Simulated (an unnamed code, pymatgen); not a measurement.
# Powder indexing, worked

Radiation: X-rays of λ = 0.3542 Å. One phase. It contains Cd and Mo.

Calculated pattern (pymatgen): kinematic powder X-ray diffraction, neutral independent atoms without anomalous dispersion, Lorentz-polarisation factor of an unpolarised beam without monochromator, no thermal factor. Listed are lines of intensity 1 or more between 0° and 19°.

```
2θ (°)   d (Å)      I
 8.236  2.4661  100.0
 9.076  2.2385   19.3
 9.725  2.0894   31.9
13.317  1.5274   25.5
13.769  1.4774   11.5
15.280  1.3321   16.7
16.065  1.2674   28.6
16.515  1.2331   13.1
18.209  1.1192    2.4
```

**Task.** Index the lines, give the cell and say what the absences tell of the space group.

The lines index on tetragonal axes, where 1/d² = (h² + k²)/a² + l²/c². Least squares over the listed lines gives 1/a² = 0.057265 and 1/c² = 0.012473 Å⁻².

| 2θ (°) | 1/d² obs | hkl | 1/d² calc |
| --- | --- | --- | --- |
| 8.236 | 0.16442 | 112 | 0.16442 |
| 9.076 | 0.19959 | 004 | 0.19958 |
| 9.725 | 0.22908 | 200 | 0.22906 |
| 13.317 | 0.42866 | 204 | 0.42864 |
| 13.769 | 0.45811 | 220 | 0.45812 |
| 15.280 | 0.56355 | 116 | 0.56357 |
| 16.065 | 0.62255 | 312 | 0.62254 |
| 16.515 | 0.65767 | 224 | 0.65770 |
| 18.209 | 0.79831 | 008 | 0.79830 |

Cell: a = 4.179 Å, c = 8.954 Å; volume 156.4 Å³.

A caution: the listed lines alone also index on a primitive cell 4 times smaller. The lines that need the cell above are too weak to be listed or lie outside the range, so it follows only from the chemistry or from better data.

In the true cell: All indices obey h+k+l=2n, so the lattice is body-centred (I). The space group sets no further condition on zones or rows. Absences alone leave I4, I-4, I4/m, I422, I4mm, I-4m2, I-42m and I4/mmm; intensities must choose among them. The listed lines don't settle it: they also obey conditions that the true group lacks (for one, 0kl: l=2n; hk0: k=2n; hhl: 2h+l=4n), since the lines that break them are weak, overlapped or out of range. Groups such as I4_1/acd, I4_1cd, I4_1/amd, I4_1md, I-42d, I4cm, I-4c2 and I4/mcm, each with conditions of its own, can't be excluded from this list.

The lines alone don't give the cell's content. In the model, 2 formula units of Cd3Mo fill the cell, 19.5 Å³ a site, density 9.20 g/cm³.

The pattern was computed from this structure, Cd3Mo, I4/mmm (no. 139):

```
site  atom    x    y    z
  2b    Cd  1/2  1/2    0
  4d    Cd  1/2    0  1/4
  2a    Mo    0    0    0
```

The structure is made up (other elements in a known structure type) and was relaxed with DFT (PBE) in that symmetry; it need not be stable.

Run times and hardware (Cd3Mo), all on 4 threads of Arm Neoverse V1, shared host:

| program | run | level | atoms | k-mesh | cutoff | wall time |
| --- | --- | --- | --- | --- | --- | --- |
| pymatgen | X-ray powder pattern | – | – | – | – | 1.6 s |
| unnamed code | cell relaxation | PBE | 4 | 9×9×9 | 420 eV | 21 s |

[Logs are printed without paths, hosts, clocks, repeated set-up lines and the standing remarks that a program may print on its own settings, such as how far it seeks lower states.]

[A formula made up here can match a known compound.]
